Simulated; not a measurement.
**The MXene Hf3N2: bands and core levels**

What would XPS and angle-resolved spectra of the MXene Hf3N2 look like?

Method: DFT, PBE, plane-wave PAW, default files, scalar-relativistic, in the first sound run; inputs show where later runs differ.

## (1) Starting point

The cell holds 5 atoms: 3 Hf and 2 N. Cell: a = 3.250 Å, b = 3.250 Å, c = 19.800 Å, α = 90.0°, β = 90.0°, γ = 120.0°. It derives from Hf3N2. How the cell was made: MXene sheet; termination: bare; lattice typed at the start. Regions: L1, 1 atom (1 Hf); L2, 1 atom (1 N); L3, 1 atom (1 Hf); in, 1 atom (1 N); rest, 1 atom (1 Hf). Vacuum lies along c.

## (2) Relaxing the atoms

The cut or typed positions aren't at rest, and spectra shift with geometry, so the relaxation comes first.

input.yaml reads:

```yaml
crystal:
  lattice:
    - [3.25, 0.0, 0.0]
    - [-1.625, 2.8145825623, 0.0]
    - [0.0, 0.0, 19.8]
  atoms:
    - { symbol: Hf, position: [0.333333333, 0.666666667, 0.621212121] }
    - { symbol: "N", position: [0.0, 0.0, 0.560606061] }
    - { symbol: Hf, position: [0.666666667, 0.333333333, 0.5] }
    - { symbol: "N", position: [0.333333333, 0.666666667, 0.439393939] }
    - { symbol: Hf, position: [0.0, 0.0, 0.378787879] }
kpoints:
  mp_grid: { grid: [12, 12, 1] }
scf:
  occupations: { method: fermi_dirac, width: 0.05 }
  n_extra_bands: 8
hamiltonian:
  xc: pbe
  pseudopotentials: { kind: paw }
output:
  forces: true
  write_potential: true
  volumetric_format: []
relax:
  f_tol: 0.03
  max_steps: 45
  cell: { fix: [c, alpha, beta] }
```

Started as:

```console
> dft run input.yaml --threads 8 --pin off --max-ram 12288MiB --backend cpu --events-out ev --progress --plain --runs-dir out
```

Numbers of over 12 decimals in the logs are rounded to 6 here.

What it wrote:

```text
scf.n_extra_bands = 8 over 44 filled bands (N_el = 88.0): the run solves 52 bands
Engine: dft, aarch64-unknown-linux-gnu
Pseudopotentials: kind: paw
Pseudopotential: Hf, paw, valence charge 26, recommended cutoff 420 eV (normal), Hf.paw
Pseudopotential: N, paw, valence charge 5, recommended cutoff 420 eV (normal), N.paw
Functional definition: PBE
  parameter kappa = 0.804
  parameter beta = 0.066725
  exchange = pbe_x(kappa = kappa, mu = beta*pi^2/3)
  correlation = pbe_c(beta = beta)
Crystal: 5 atoms, lattice volume = 181.118 Å³
Basis set: ecut = 420 eV, 3619 PW (Γ), exchange–correlation on 48×48×270 points (8 copies of the dense FFT grid, shifted against one another)
Bands: 52, of which v1, the nominal top of the filled ones, is band 44 counted from 1 (43 counted from 0)
Symmetry: 12 space group operations
Space group: P-3m1 (ITA 164), of the structure as read, at distance tolerance 5.7e-5 Å
k-points: 19 of 144
Non-local potential: Hf, projectors of the file, l = 0: 3, l = 1: 2, l = 2: 2, l = 3: 3
Non-local potential: N, projectors of the file, l = 0: 2, l = 1: 2, l = 2: 1
PAW form: soft (Blöchl's): semilocal exchange-correlation on the pseudo side does not see the compensation charge
PAW one-centre angular grid: Hf, 590 points (default); XC on 64 Gauss nodes
PAW one-centre angular grid: N, 110 points (default); XC on 64 Gauss nodes
Initial density: superposition of atomic densities (neutral atoms: chi_scale 0, normalization atom), corrected by the library's trained network
Initial wavefunctions: pseudopotential atomic-orbital guess
Functional: x = pbe(κ = 0.804, μ = 0.219515), c = pbe(β = 0.066725)
SCF iter   1: F=—  HF=-47936.075089 eV  |F-HF|=—  |Δ(HF+E_count)|=         —  Δρ=6.72e-3  dr2=1.50e-1  ethr=1.77e-3  ⟨swp⟩=7.1  Hψ=3915  notcnv=0  defer=8
preconditioner: auto → LDOS  [metal: Δε(μ)=0.007 eV  Ē_g=17.318 eV  σ=0.050 eV  W_gap=0.04  n_scr=44 (ndim 8)  ℏωp=25.0 eV  f_vac=0.565  D(μ)=6.93/eV (n_scr^D=70)  β→1.0]
SCF iter   2: F=—  HF=-47936.065912 eV  |F-HF|=—  |Δ(HF+E_count)|=   9.18e-3  Δρ=2.88e-3  dr2=1.56e-2  ethr=1.71e-4  ⟨swp⟩=2.7  Hψ=2095  notcnv=0  defer=19
SCF iter   3: F=—  HF=-47936.066316 eV  |F-HF|=—  |Δ(HF+E_count)|=   4.05e-4  Δρ=1.39e-3  dr2=5.46e-3  ethr=1.77e-5  ⟨swp⟩=2.9  Hψ=1935  notcnv=0  defer=19
SCF iter   4: F=—  HF=-47936.066607 eV  |F-HF|=—  |Δ(HF+E_count)|=   2.90e-4  Δρ=6.05e-4  dr2=6.24e-4  ethr=6.20e-6  ⟨swp⟩=2.0  Hψ=1847  notcnv=0  defer=19
SCF iter   5: F=—  HF=-47936.066635 eV  |F-HF|=—  |Δ(HF+E_count)|=   2.88e-5  Δρ=2.14e-4  dr2=8.29e-5  ethr=7.09e-7  ⟨swp⟩=3.6  Hψ=2503  notcnv=0  defer=19
SCF iter   6: F=—  HF=-47936.066657 eV  |F-HF|=—  |Δ(HF+E_count)|=   2.11e-5  Δρ=9.25e-5  dr2=1.43e-5  ethr=9.42e-8  ⟨swp⟩=2.0  Hψ=1799  notcnv=0  defer=19
SCF iter   7: F=—  HF=-47936.066685 eV  |F-HF|=—  |Δ(HF+E_count)|=   2.82e-5  Δρ=3.01e-5  dr2=1.70e-6  ethr=1.63e-8  ⟨swp⟩=2.6  Hψ=1783  notcnv=0  defer=19
SCF iter   8: F=—  HF=-47936.066689 eV  |F-HF|=—  |Δ(HF+E_count)|=   4.77e-6  Δρ=1.22e-5  dr2=3.11e-7  ethr=1.94e-9  ⟨swp⟩=3.2  Hψ=1959  notcnv=0  defer=19
SCF iter   9: F=-47936.066690 eV  HF=-47936.066690 eV  |F-HF|=1.12e-8  |Δ(HF+E_count)|=   5.88e-7  Δρ=3.40e-6  dr2=2.48e-8  ethr=1.14e-10  ⟨swp⟩=13.4  Hψ=10292  notcnv=0
SCF 1 converged in 9 iterations: F = -47936.066690 eV  dr2 = 2.48e-8
  greatest PAW one-centre occupation: 0.998 electrons in one spin orbital (limit 2), on the Hf atom at site 4 (counted from 0), in its partial waves of l = 0
relax step   1: F+E_penalty+E_count = -47936.06669004 eV  Δ(F+E_penalty+E_count) = +0.000e0 eV  max|allowed force component| = 9.813e-1 eV/Å  Δτ_max = 0.0000 Å  P = +2.434 GPa  Ω = 181.118 Å³  fix = [c, alpha, beta]  reactions: c +6.079 GPa  (9 SCF iters, dr2 threshold 1.00e-7 eV, accepted)
Crystal: 5 atoms, lattice volume = 176.755 Å³
Basis set: ecut = 420 eV, 3511 PW (Γ), exchange–correlation on 48×48×270 points (8 copies of the dense FFT grid, shifted against one another)
Initial density: handed on by an earlier stage of this run
Initial wavefunctions: those handed on with the density
iter 1 solved again at ethr=1.74e-3 eV; its pass at ethr=3.10e-3 eV (dr2=1.53e0 eV) is discarded
SCF iter   1: F=—  HF=-47936.565896 eV  |F-HF|=—  |Δ(HF+E_count)|=         —  Δρ=1.36e-2  dr2=1.51e0  ethr=1.74e-3  ⟨swp⟩=1.7  Hψ=4933  notcnv=0
preconditioner: auto → LDOS  [metal: Δε(μ)=0.030 eV  Ē_g=17.173 eV  σ=0.050 eV  W_gap=0.15  n_scr=44 (ndim 8)  ℏωp=25.3 eV  f_vac=0.542  D(μ)=8.24/eV (n_scr^D=84)  β→1.0]
SCF iter   2: F=—  HF=-47936.423215 eV  |F-HF|=—  |Δ(HF+E_count)|=   1.43e-1  Δρ=6.90e-3  dr2=9.19e-2  ethr=1.72e-3  ⟨swp⟩=4.1  Hψ=1567  notcnv=0  defer=5
SCF iter   3: F=—  HF=-47936.411696 eV  |F-HF|=—  |Δ(HF+E_count)|=   1.15e-2  Δρ=2.74e-3  dr2=4.31e-2  ethr=1.04e-4  ⟨swp⟩=3.5  Hψ=2375  notcnv=0  defer=25
SCF iter   4: F=—  HF=-47936.405975 eV  |F-HF|=—  |Δ(HF+E_count)|=   5.72e-3  Δρ=1.22e-3  dr2=1.33e-2  ethr=4.89e-5  ⟨swp⟩=2.0  Hψ=1797  notcnv=0  defer=27
SCF iter   5: F=—  HF=-47936.404165 eV  |F-HF|=—  |Δ(HF+E_count)|=   1.81e-3  Δρ=4.60e-4  dr2=7.82e-4  ethr=1.51e-5  ⟨swp⟩=2.0  Hψ=1393  notcnv=0  defer=27
SCF iter   6: F=—  HF=-47936.404196 eV  |F-HF|=—  |Δ(HF+E_count)|=   3.02e-5  Δρ=1.72e-4  dr2=9.41e-5  ethr=8.89e-7  ⟨swp⟩=2.2  Hψ=1724  notcnv=0  defer=27
SCF iter   7: F=—  HF=-47936.404174 eV  |F-HF|=—  |Δ(HF+E_count)|=   2.11e-5  Δρ=7.88e-5  dr2=2.18e-5  ethr=1.07e-7  ⟨swp⟩=2.0  Hψ=1665  notcnv=0  defer=27
SCF iter   8: F=—  HF=-47936.404186 eV  |F-HF|=—  |Δ(HF+E_count)|=   1.11e-5  Δρ=2.87e-5  dr2=2.12e-6  ethr=2.48e-8  ⟨swp⟩=2.1  Hψ=1573  notcnv=0  defer=27
SCF iter   9: F=—  HF=-47936.404186 eV  |F-HF|=—  |Δ(HF+E_count)|=   7.76e-7  Δρ=1.53e-5  dr2=5.36e-7  ethr=5.68e-10  ⟨swp⟩=12.5  Hψ=10782  notcnv=0
SCF iter  10: F=-47936.404187 eV  HF=-47936.404187 eV  |F-HF|=1.62e-7  |Δ(HF+E_count)|=   2.27e-7  Δρ=4.44e-6  dr2=2.96e-8  ethr=5.68e-10  ⟨swp⟩=11.4  Hψ=9572  notcnv=0
SCF 2 converged in 10 iterations: F = -47936.404187 eV  dr2 = 2.96e-8
  Residual-converged pass: ⟨swp⟩=1.1  Hψ=1065  notcnv=0  max |occ|·‖R‖ = 7.1e-9 eV (tolerance 1.0e-8 eV)  dr2=2.96e-8  dr2_onsite=4.42e-9  max |Δocc| = 3.4e-11
relax step   2: F+E_penalty+E_count = -47936.40418673 eV  Δ(F+E_penalty+E_count) = -3.375e-1 eV  max|allowed force component| = 5.819e-1 eV/Å  Δτ_max = 0.1949 Å  P = -0.970 GPa  Ω = 176.755 Å³  energy of the carried Pulay correction = +3.781e-3 eV  fix = [c, alpha, beta]  reactions: c +0.492 GPa  (10 SCF iters, dr2 threshold 5.00e-7 eV, accepted)
Crystal: 5 atoms, lattice volume = 171.085 Å³
[...]
SCF 3 converged in 8 iterations: F = -47936.461668 eV  dr2 = 9.90e-8
  Residual-converged pass: ⟨swp⟩=1.1  Hψ=1065  notcnv=0  max |occ|·‖R‖ = 7.0e-9 eV (tolerance 1.0e-8 eV)  dr2=9.90e-8  dr2_onsite=1.37e-8  max |Δocc| = 1.3e-10
relax step   3: F+E_penalty+E_count = -47936.46166847 eV  Δ(F+E_penalty+E_count) = -5.748e-2 eV  max|allowed force component| = 6.429e-1 eV/Å  Δτ_max = 0.0684 Å  P = -0.061 GPa  Ω = 171.085 Å³  energy of the carried Pulay correction = +8.834e-3 eV  fix = [c, alpha, beta]  reactions: c -0.460 GPa  (8 SCF iters, dr2 threshold 5.00e-7 eV, accepted)
[...]
relax step   4: F+E_penalty+E_count = -47936.48330615 eV  Δ(F+E_penalty+E_count) = -2.164e-2 eV  max|allowed force component| = 3.818e-1 eV/Å  Δτ_max = 0.0216 Å  P = +0.243 GPa  Ω = 170.585 Å³  energy of the carried Pulay correction = +9.288e-3 eV  fix = [c, alpha, beta]  reactions: c -0.100 GPa  (7 SCF iters, dr2 threshold 5.00e-7 eV, accepted)
[...]
relax step   5: F+E_penalty+E_count = -47936.49218592 eV  Δ(F+E_penalty+E_count) = -8.880e-3 eV  max|allowed force component| = 1.473e-1 eV/Å  Δτ_max = 0.0248 Å  P = -0.409 GPa  Ω = 171.318 Å³  energy of the carried Pulay correction = +8.624e-3 eV  fix = [c, alpha, beta]  reactions: c -0.658 GPa  (7 SCF iters, dr2 threshold 5.00e-7 eV, accepted)
[...]
relax step   6: F+E_penalty+E_count = -47936.49427274 eV  Δ(F+E_penalty+E_count) = -2.087e-3 eV  max|allowed force component| = 2.618e-2 eV/Å  Δτ_max = 0.0210 Å  P = +0.084 GPa  Ω = 171.416 Å³  energy of the carried Pulay correction = +8.535e-3 eV  fix = [c, alpha, beta]  reactions: c +0.234 GPa  (6 SCF iters, dr2 threshold 5.00e-7 eV, accepted)
[...]
relax step   7: F+E_penalty+E_count = -47936.48825312 eV  Δ(F+E_penalty+E_count) = +6.020e-3 eV  max|allowed force component| = 2.743e-2 eV/Å  Δτ_max = 0.0000 Å  P = +0.027 GPa  Ω = 171.416 Å³  fix = [c, alpha, beta]  reactions: c +0.196 GPa  stress off target by 5.75e-2 GPa on what of the cell is left free  SCF on the basis re-selected at this cell (its energy is not comparable with the rows above)  (9 SCF iters)
[...]
relax step   8: F+E_penalty+E_count = -47936.48875724 eV  Δ(F+E_penalty+E_count) = -5.041e-4 eV  max|allowed force component| = 1.062e-3 eV/Å  Δτ_max = 0.0054 Å  P = -0.001 GPa  Ω = 171.174 Å³  energy of the carried Pulay correction = +2.111e-4 eV  fix = [c, alpha, beta]  reactions: c +0.005 GPa  (8 SCF iters, dr2 threshold 8.26e-9 eV, accepted)
iter 1 solved again at ethr=1.37e-7 eV; its pass at ethr=3.10e-3 eV (dr2=1.21e-4 eV) is discarded
SCF iter   1: F=—  HF=-47936.488657 eV  |F-HF|=—  |Δ(HF+E_count)|=         —  Δρ=4.45e-6  dr2=9.31e-9  ethr=1.37e-7  ⟨swp⟩=4.2  Hψ=7450  notcnv=0
eigensolver tolerance schedule: the retry pair's looser diagonalisation over-reported the residual by 12959.66 of it (diagonalisation noise at 1.34 of the residual, at the tolerance the schedule requests for it); recorded, not acted on — ethr = c·dr2/N_el stays at c = 1.0e-1
preconditioner: auto → LDOS  [metal: Δε(μ)=0.019 eV  Ē_g=17.264 eV  σ=0.050 eV  W_gap=0.09  n_scr=44 (ndim 8)  ℏωp=25.7 eV  f_vac=0.543  D(μ)=6.27/eV (n_scr^D=58)  β→1.0]
SCF iter   2: F=—  HF=-47936.488589 eV  |F-HF|=—  |Δ(HF+E_count)|=   6.86e-5  Δρ=3.35e-6  dr2=1.12e-8  ethr=1.06e-11  ⟨swp⟩=4.6  Hψ=3846  notcnv=0
SCF iter   3: F=—  HF=-47936.488589 eV  |F-HF|=—  |Δ(HF+E_count)|=   4.41e-9  Δρ=9.30e-7  dr2=9.48e-10  ethr=1.06e-11  ⟨swp⟩=2.0  Hψ=1585  notcnv=0
SCF iter   4: F=—  HF=-47936.488589 eV  |F-HF|=—  |Δ(HF+E_count)|=  8.73e-11  Δρ=3.90e-7  dr2=1.65e-10  ethr=1.08e-12  ⟨swp⟩=2.2  Hψ=1842  notcnv=0
SCF iter   5: F=-47936.488589 eV  HF=-47936.488589 eV  |F-HF|=4.37e-11  |Δ(HF+E_count)|=  1.46e-11  Δρ=1.02e-7  dr2=2.53e-11  ethr=1.00e-12  ⟨swp⟩=12.1  Hψ=7479  notcnv=0
SCF 9 converged in 5 iterations: F = -47936.488589 eV  dr2 = 2.53e-11
relax step   9: F+E_penalty+E_count = -47936.48858871 eV  Δ(F+E_penalty+E_count) = +1.685e-4 eV  max|allowed force component| = 1.085e-3 eV/Å  Δτ_max = 0.0000 Å  P = -0.002 GPa  Ω = 171.174 Å³  fix = [c, alpha, beta]  reactions: c +0.004 GPa  stress off target by 5.82e-3 GPa on what of the cell is left free  SCF on the basis re-selected at this cell (its energy is not comparable with the rows above)  (5 SCF iters)
basis re-selected at this cell: Δ(F+E_penalty+E_count) = +1.685e-4 eV, ΔP = -0.001 GPa vs the last step (what re-selecting the basis moved, of the pressure what is left beyond the Pulay correction that the steps carried, after the strain that the cell walked since its last selection, with what the two solves' SCF thresholds leave and, on support functions, any second-order correction that the steps lacked; it is no m [...]
WARN: The output density's exchange-correlation potential varies sharply where the density is thin. Do not read a vacuum level from v_tot or v_xc, or from such a field of the output density. On a cell that repeats whose density bears no net charge and no dipole along the vacuum's axis use v_es (v_loc + v_h of the components); under efield.dipole_correction with no amplitude use v_es + v_field, which holds any externa [...]
SCF converged after 5 iterations
Free energy (F): -47936.488589 eV
Harris-Foulkes:  -47936.488589 eV  (|F-HF|=4.37e-11)
Internal energy: -47936.438712 eV  (E = F + TS)
E sigma→0 (E₀):  -47936.463650 eV
Entropy (-TS):   -0.049877 eV (-9.975 meV/atom)
Fermi energy:    6.412155 eV
--- Per-component energies (eV) ---
  E_band       = -1019.186823
  E_kinetic    = 1532.708125
  E_local      = -119970.143399  (includes V_loc(G=0)·N_el)
  E_nonlocal   = -3641.663917
  E_hartree    = 58889.392715
  E_xc         = -1020.459584
  E_vxc        = -951.897717  (∫ρ·V_xc dr)
  E_paw        = -21036.193580  (= ΣΔE_a)
  E_vpaw       = 4233.025703  (= ΣTr[D̂ρ^β])
  E_aug_tail   = 0.000188  (compensation charges beyond the density's cutoff)
  E_ewald      = 37309.920739
  E_smearing   = -0.049877  (= −TS)
  E_closure    = -0.000000  (closes the sum)
  Σ components = -47936.488589   (vs F -47936.488589, Δ=0.00e0)
--- Forces (eV/Å), atoms counted from 1 ---
  atom   1  Hf     0.00000000     0.00000000     0.00108550
  atom   2  N     -0.00000000    -0.00000000    -0.00021749
  atom   3  Hf     0.00000000     0.00000000     0.00000000
  atom   4  N     -0.00000000     0.00000000     0.00021749
  atom   5  Hf    -0.00000000    -0.00000000    -0.00108550
  max |Σ_I F_I| component: 1.16e-17 eV/Å
--- Stress (GPa, compression-positive) ---
       -0.005824       0.000000      -0.000000
        0.000000      -0.005824      -0.000000
       -0.000000      -0.000000       0.004219
  P = ⅓ Tr σ = -0.0025 GPa (-0.025 kbar)
--- Band table (eV; the first three rows and the last of 19) ---
  k-point 0: bands = [... 40 lower, 2.8203, 4.1597, 5.2809, 6.2711, 6.9667, 7.0505, 7.0505, 8.3213, ... 4 higher]
  k-point 1: bands = [... 40 lower, 2.7461, 4.3827, 5.1539, 6.3110, 6.4741, 7.2369, 7.5101, 7.8240, ... 4 higher]
  k-point 2: bands = [... 40 lower, 2.5728, 4.6043, 4.9896, 5.7852, 6.8163, 7.1515, 7.7791, 7.9563, ... 4 higher]
  k-point 18: bands = [... 40 lower, 1.2891, 6.1577, 6.3114, 6.5382, 6.5382, 8.5493, 8.5493, 8.5944, ... 4 higher]
--- Relaxed structure (7 steps of the walk, 7 accepted, 2 SCFs on fresh bases) ---
  F+E_penalty+E_count = -47936.48858871 eV   max|allowed force component| = 1.085e-3 eV/Å   (the final SCF, on the basis selected at the relaxed cell)
  cell:  # Å, volume = 171.1740 Å³
    - [3.159519, 0.0, 0]
    - [-1.579760, 2.736224, 0]
    - [0, 0, 19.8]
  atoms:
    - { symbol: Hf, position: [0.333333, 0.666667, 0.634467] }
    - { symbol: N, position: [-4.2558549260927894e-17, -1.7023419709546562e-17, 0.565647] }
    - { symbol: Hf, position: [0.666667, 0.333333, 0.5] }
    - { symbol: N, position: [0.333333, 0.666667, 0.434353] }
    - { symbol: Hf, position: [-4.2558549260926384e-17, -1.7023419709540953e-17, 0.365533] }
```

Wall time 27 s (8 threads of Arm Neoverse N1, shared host); peak memory 0.8 GiB; 3.2 min of CPU time.

The steps of the relaxation:

```csv
step,energy less that of the first step (eV),largest force component (eV/Å),pressure (GPa),volume (Å³)
1,0.0000,0.9813,2.43,181.12
2,-0.3375,0.5819,-0.97,176.76
3,-0.3950,0.6429,-0.06,171.09
4,-0.4166,0.3818,0.24,170.58
5,-0.4255,0.1473,-0.41,171.32
6,-0.4276,0.0262,0.08,171.42
7*,-0.4216,0.0274,0.03,171.42
8,-0.4221,0.0011,0.00,171.17
9*,-0.4219,0.0011,0.00,171.17
```

Relaxation steps marked * repeat the geometry before them on a plane-wave basis chosen anew for their cell, so energy and pressure can jump there.

The run keeps the 12 symmetry operations that it works with, so distortions that break them were not tested.

```csv
cell as run,before,after,change
a (Å),3.250,3.160,-2.8 %
b (Å),3.250,3.160,-2.8 %
```

The atoms that moved most (Å, along periodic axes as changes of fractional coordinates times the final cell, across vacuum about the mean position):

```csv
atom,dx,dy,dz,length
Hf5,0.000,0.000,-0.262,0.262
Hf1,0.000,0.000,0.262,0.262
N4,0.000,0.000,-0.100,0.100
N2,0.000,0.000,0.100,0.100
```

Final coordinates:

```cif
data_structure
_symmetry_space_group_name_H-M 'P 1'
_symmetry_Int_Tables_number 1
_cell_length_a 3.1595
_cell_length_b 3.1595
_cell_length_c 19.8000
_cell_angle_alpha 90.000
_cell_angle_beta 90.000
_cell_angle_gamma 120.000
_cell_volume 171.17
loop_
_atom_site_label
_atom_site_type_symbol
_atom_site_fract_x
_atom_site_fract_y
_atom_site_fract_z
_atom_site_occupancy
Hf1 Hf 0.33333 0.66667 0.63447 1
N2 N 0.00000 0.00000 0.56565 1
Hf3 Hf 0.66667 0.33333 0.50000 1
N4 N 0.33333 0.66667 0.43435 1
Hf5 Hf 0.00000 0.00000 0.36553 1
```

Numbers from this step:

```
free energy               : -47936.4886 eV
energy at zero smearing   : -47936.4637 eV
smearing term TS          : 0.04988 eV
Fermi energy              : 6.412 eV
symmetry operations       : 12
pressure                  : -0.002477 GPa
work function, upper face : 4.447 eV
work function, lower face : 4.447 eV
```

The relaxation ends with a largest force component of 0.0011 eV/Å.

[end of part 1 of 5]

[Logs are printed without paths, hosts, clocks, repeated set-up lines and the standing remarks that a program may print on its own settings, such as how far it seeks lower states.]

[Hosts, paths, dates, database ids (printed as entryN), source tags and the programs' standing remarks are cut or masked in the printed files.]

[Maps of the electrostatic potential energy from the program leave out the sawtooth potential of an applied field or a dipole correction, so their vacuum need not be flat; work functions include it.]
